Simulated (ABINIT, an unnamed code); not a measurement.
# A GW run on AlGaP2 (zincblende [001] superlattice) (P-4m2) in ABINIT, with inputs changed, part 2 of 2

What do changed inputs do to GW on AlGaP2 (zincblende [001] superlattice) (P-4m2)?

ABINIT 10.8.3; LDA and many-body steps on it, plane waves. Known limits of the many-body steps: not at the basis limit; no spin-orbit coupling; coarse k mesh.

So far. Step 2 (Screening, 4×4×4 mesh, 128 bands, screening to 176.9 eV): Local fields lower ε∞ by 11 %. On a Γ-centred mesh this coarse the value itself is usually too large, while a short band sum pulls it down. Step 3 (Base): The gap on the mesh goes from 1.44 eV to 2.27 eV, a correction of +0.83 eV.

The structure was built from a prototype and need not be the compound's stable phase.

**4. Smaller part of the screening matrix**

Level of this step: G0W0 on LDA, plane waves, norm-conserving pseudopotentials (ABINIT).

File run.abi:

```
acell 3*1.0 Angstrom
rprim 
  3.831797478269 -0.000000000000 -0.000000000000
  -0.000000000000 3.831797478269 0.000000000000
  -0.000000000000 0.000000000000 5.404841216857
ntypat 3
znucl 31 15 13
natom 4
typat 1 2 3 2
xred 
  -0.000000000000 -0.000000000000 0.125000000000
  0.500000000000 -0.000000000000 0.374237784154
  0.500000000000 0.500000000000 0.625000000000
  -0.000000000000 0.500000000000 0.875739439871
pp_dirpath "pseudos"
pseudos "Ga.upf, P.upf, Al.upf"
ecut 45
ngkpt 4 4 4
nshiftk 1
shiftk 0 0 0
kptopt 1
chksymbreak 0
istwfk *1
occopt 1
irdwfk 1
optdriver 4
nband 128
gwcalctyp 0
ecutsigx 45
symsigma 1
nkptgw 2
kptgw 
  0.0000000000 0.0000000000 0.0000000000
  0.5000000000 0.5000000000 0.0000000000
bdgw 
  16 19
  15 19
ecuteps 1.6
irdscr 1
ppmodel 1
indata_prefix "in"
outdata_prefix "out"
tmpdata_prefix "tmp"
```

On the command line:

```bash
OMP_NUM_THREADS=1 mpirun -n 4 abinit run.abi > log
```

What it wrote:

```text
.Version 10.8.3 of ABINIT. v10.8.2 released Aug 2026.

 Symmetries : space group Pm m 2 (# 25); Bravais oP (primitive ortho.)
[... echo of the input left out ...]
== DATASET  1 ==================================================================
-   mpi_nproc: 4, omp_nthreads: 1 (-1 if OMP is not activated)

--- !DatasetInfo
iteration_state: {dtset: 1, }
dimensions: {natom: 4, nkpt: 27, mband: 128, nsppol: 1, nspinor: 1, nspden: 1, mpw: 7774, }
cutoff_energies: {ecut:  45.0, pawecutdg:  -1.0, }
electrons: {nelect:   3.40000000E+01, charge:   0.00000000E+00, occopt:   1.00000000E+00, tsmear:   1.00000000E-02, }

 SIGMA: Calculation of the GW corrections

 Based on a program developped by R.W. Godby, V. Olevano, G. Onida, and L. Reining.
 Incorporated in ABINIT by V. Olevano, G.-M. Rignanese, and M. Torrent.
.Using double precision arithmetic ; gwpc =  8

[... cell and pseudopotentials left out ...]
--------------------------------------------------------------------------------

 ==== K-mesh for the wavefunctions ====
 Number of points in the irreducible wedge :    27
[... list of points left out ...]
 Together with  4 symmetry operations and time-reversal symmetry
 yields    64 points in the full Brillouin Zone.

 ==== Q-mesh for screening function ====
 Number of points in the irreducible wedge :    27
[... list of points left out ...]
 Together with  4 symmetry operations and time-reversal symmetry
 yields    64 points in the full Brillouin Zone.

 vcoul_init : cutoff-mode = AUXILIARY_FUNCTION
 q-points for optical limit:   1
     1)      0.000010    0.000020    0.000030
 setmesh: FFT mesh size selected  =    45x   45x   64
          total number of points  =       129600

 Number of electrons calculated from density =   34.0000; Expected =   34.0000
[...]
number of omega for Sigma on real axis              0
 max omega for Sigma on real axis  [eV]           0.00
 zcut for avoiding poles [eV]                     0.10

 EPSILON^-1 parameters (SCR file):
 dimension of the eps^-1 matrix on file            403
 dimension of the eps^-1 matrix used                49
 number of plane-waves for wavefunctions          7731
 number of bands                                   128
 number of q-points in IBZ                          27
 number of frequencies                               2
 number of real frequencies                          1
 number of imag frequencies                          1

 matrix elements of self-energy operator (all in [eV])

 Perturbative Calculation

--- !SelfEnergy_ee
iteration_state: {dtset: 1, }
kpoint     : [   0.000,    0.000,    0.000, ]
spin       : 1
KS_gap     :    1.495
QP_gap     :    2.046
Delta_QP_KS:    0.551
data: !SigmaeeData |
     Band     E0 <VxcDFT>   SigX SigC(E0)      Z dSigC/dE  Sig(E)    E-E0       E
       16   4.796 -12.580 -14.635   1.733   0.787  -0.271 -12.834  -0.253   4.542
       17   4.796 -12.580 -14.635   1.733   0.787  -0.271 -12.834  -0.254   4.543
       18   6.291  -9.593  -5.643  -3.579   0.802  -0.246  -9.296   0.297   6.588
[...]
--- !SelfEnergy_ee
iteration_state: {dtset: 1, }
kpoint     : [   0.500,    0.500,    0.000, ]
spin       : 1
KS_gap     :    3.850
QP_gap     :    4.631
Delta_QP_KS:    0.781
data: !SigmaeeData |
     Band     E0 <VxcDFT>   SigX SigC(E0)      Z dSigC/dE  Sig(E)    E-E0       E
[...]
18   6.236  -9.313  -5.401  -3.545   0.805  -0.243  -9.018   0.295   6.531
       19   6.236  -9.313  -5.401  -3.545   0.805  -0.243  -9.018   0.295   6.531

== END DATASET(S) ==============================================================
================================================================================

 -outvars: echo values of variables after computation  --------
           etotal      0.0000000000E+00
            nband         128
             nkpt          27
          spgroup          25
 [... the other variables as echoed above ...]

 Calculation completed.
```

This step gave:

| Quantity | Value |
| --- | --- |
| G0W0 gap on the points computed | 1.988 eV |
| starting gap on the mesh | 1.439 eV |
| k of the valence top | 0, 0, 0 |
| k of the conduction bottom | 0.5, 0.5, 0 |
| Z at the valence top | 0.787 |
| Z at the conduction bottom | 0.805 |
| least direct G0W0 gap on the computed points | 2.045 eV |

**5. Exchange cutoff of one hartree**

run.abi, as its differences from that of step 4:

```diff
@@ -28,3 +28,3 @@
 gwcalctyp 0
-ecutsigx 45
+ecutsigx 1
 symsigma 1
@@ -37,3 +37,3 @@
   15 19
-ecuteps 1.6
+ecuteps 6.5
 irdscr 1
```

What it wrote:

```text
.Version 10.8.3 of ABINIT. v10.8.2 released Aug 2026.

 Symmetries : space group Pm m 2 (# 25); Bravais oP (primitive ortho.)
[... echo of the input left out ...]
== DATASET  1 ==================================================================
-   mpi_nproc: 4, omp_nthreads: 1 (-1 if OMP is not activated)

--- !DatasetInfo
iteration_state: {dtset: 1, }
dimensions: {natom: 4, nkpt: 27, mband: 128, nsppol: 1, nspinor: 1, nspden: 1, mpw: 7774, }
cutoff_energies: {ecut:  45.0, pawecutdg:  -1.0, }
electrons: {nelect:   3.40000000E+01, charge:   0.00000000E+00, occopt:   1.00000000E+00, tsmear:   1.00000000E-02, }

 SIGMA: Calculation of the GW corrections

 Based on a program developped by R.W. Godby, V. Olevano, G. Onida, and L. Reining.
 Incorporated in ABINIT by V. Olevano, G.-M. Rignanese, and M. Torrent.
.Using double precision arithmetic ; gwpc =  8

[... cell and pseudopotentials left out ...]
--------------------------------------------------------------------------------

 ==== K-mesh for the wavefunctions ====
 Number of points in the irreducible wedge :    27
[... list of points left out ...]
 Together with  4 symmetry operations and time-reversal symmetry
 yields    64 points in the full Brillouin Zone.

 ==== Q-mesh for screening function ====
 Number of points in the irreducible wedge :    27
[... list of points left out ...]
 Together with  4 symmetry operations and time-reversal symmetry
 yields    64 points in the full Brillouin Zone.

 vcoul_init : cutoff-mode = AUXILIARY_FUNCTION
 q-points for optical limit:   1
     1)      0.000010    0.000020    0.000030
 setmesh: FFT mesh size selected  =    25x   25x   36
          total number of points  =        22500

 Number of electrons calculated from density =   34.0000; Expected =   34.0000
[...]
number of omega for Sigma on real axis              0
 max omega for Sigma on real axis  [eV]           0.00
 zcut for avoiding poles [eV]                     0.10

 EPSILON^-1 parameters (SCR file):
 dimension of the eps^-1 matrix on file            403
 dimension of the eps^-1 matrix used                29
 number of plane-waves for wavefunctions          7731
 number of bands                                   128
 number of q-points in IBZ                          27
 number of frequencies                               2
 number of real frequencies                          1
 number of imag frequencies                          1

 matrix elements of self-energy operator (all in [eV])

 Perturbative Calculation

--- !SelfEnergy_ee
iteration_state: {dtset: 1, }
kpoint     : [   0.000,    0.000,    0.000, ]
spin       : 1
KS_gap     :    1.495
QP_gap     :    1.283
Delta_QP_KS:   -0.213
data: !SigmaeeData |
     Band     E0 <VxcDFT>   SigX SigC(E0)      Z dSigC/dE  Sig(E)    E-E0       E
       16   4.796 -12.580 -12.366   1.919   0.795  -0.258 -10.885   1.695   6.491
       17   4.796 -12.580 -12.366   1.919   0.795  -0.258 -10.885   1.695   6.491
       18   6.291  -9.593  -4.258  -3.496   0.806  -0.240  -8.111   1.482   7.773
[...]
--- !SelfEnergy_ee
iteration_state: {dtset: 1, }
kpoint     : [   0.500,    0.500,    0.000, ]
spin       : 1
KS_gap     :    3.850
QP_gap     :    4.604
Delta_QP_KS:    0.754
data: !SigmaeeData |
     Band     E0 <VxcDFT>   SigX SigC(E0)      Z dSigC/dE  Sig(E)    E-E0       E
[...]
18   6.236  -9.313  -4.196  -3.470   0.808  -0.238  -7.982   1.332   7.567
       19   6.236  -9.313  -4.196  -3.470   0.808  -0.238  -7.982   1.331   7.567

== END DATASET(S) ==============================================================
================================================================================

 -outvars: echo values of variables after computation  --------
           etotal      0.0000000000E+00
            nband         128
             nkpt          27
          spgroup          25
 [... the other variables as echoed above ...]

 Calculation completed.
```

The run ended normally, though the input holds a fault or crude settings.

The fault put into this input: exchange cutoff of one hartree. It printed a gap of 1.08 eV, an artefact of the input.

**6. Side by side**

| run | mesh | bands | screening cutoff (eV) | DFT gap (eV) | gap on the mesh (eV) | direct (eV) | ε∞ used |
| --- | --- | --- | --- | --- | --- | --- | --- |
| base | 4×4×4 | 128 | 176.9 | 1.439 | 2.269 | 2.316 | 11.06 |
| smaller part of the screening matrix | 4×4×4 | 128 | 43.5 | 1.439 | 1.988 | 2.045 | 11.06 |

**7. Summary of results**

```
base                                 : 2.269 eV
smaller part of the screening matrix : 1.988 eV
known limits                         : not at the basis limit; no spin-orbit coupling; coarse k mesh
```

Smaller part of the screening matrix: −0.281 eV against base (keys changed: ecuteps). Bands and cutoff are finite, so the gap is not at the basis limit. The miss can reach some tenths of an eV and take either sign; the mesh is an error of its own. In the G0W0 runs levels were corrected at 2 k points alone, so a gap called «on the mesh» is the least over those, and an edge elsewhere would be missed. The 4×4×4 mesh is coarse for this cell, which bears on the long-range parts of exchange and screening. The many-body steps are scalar-relativistic: spin-orbit coupling is not in them.

[Paths, hosts, dates, memory and timing lines, banners, echoed tables and standing remarks are left out of the program output.]

[Logs are printed without paths, hosts, clocks, repeated set-up lines and the standing remarks that a program may print on its own settings, such as how far it seeks lower states.]

[Runs of the session that timed out or met a known fault of the program may be left out.]

[Hosts, paths, dates, database ids (printed as entryN), source tags and the programs' standing remarks are cut or masked in the printed files.]

[G0W0 gaps are taken among the corrected bands and points alone; a level outside them can change the order at an edge.]

[Where the unnamed code stands beside ABINIT at settings called matched, ABINIT's density can come from a denser mesh and the files from another edition; pairs whose starting gaps differed by over 0.03 eV were left out, so agreement reads better than it is.]
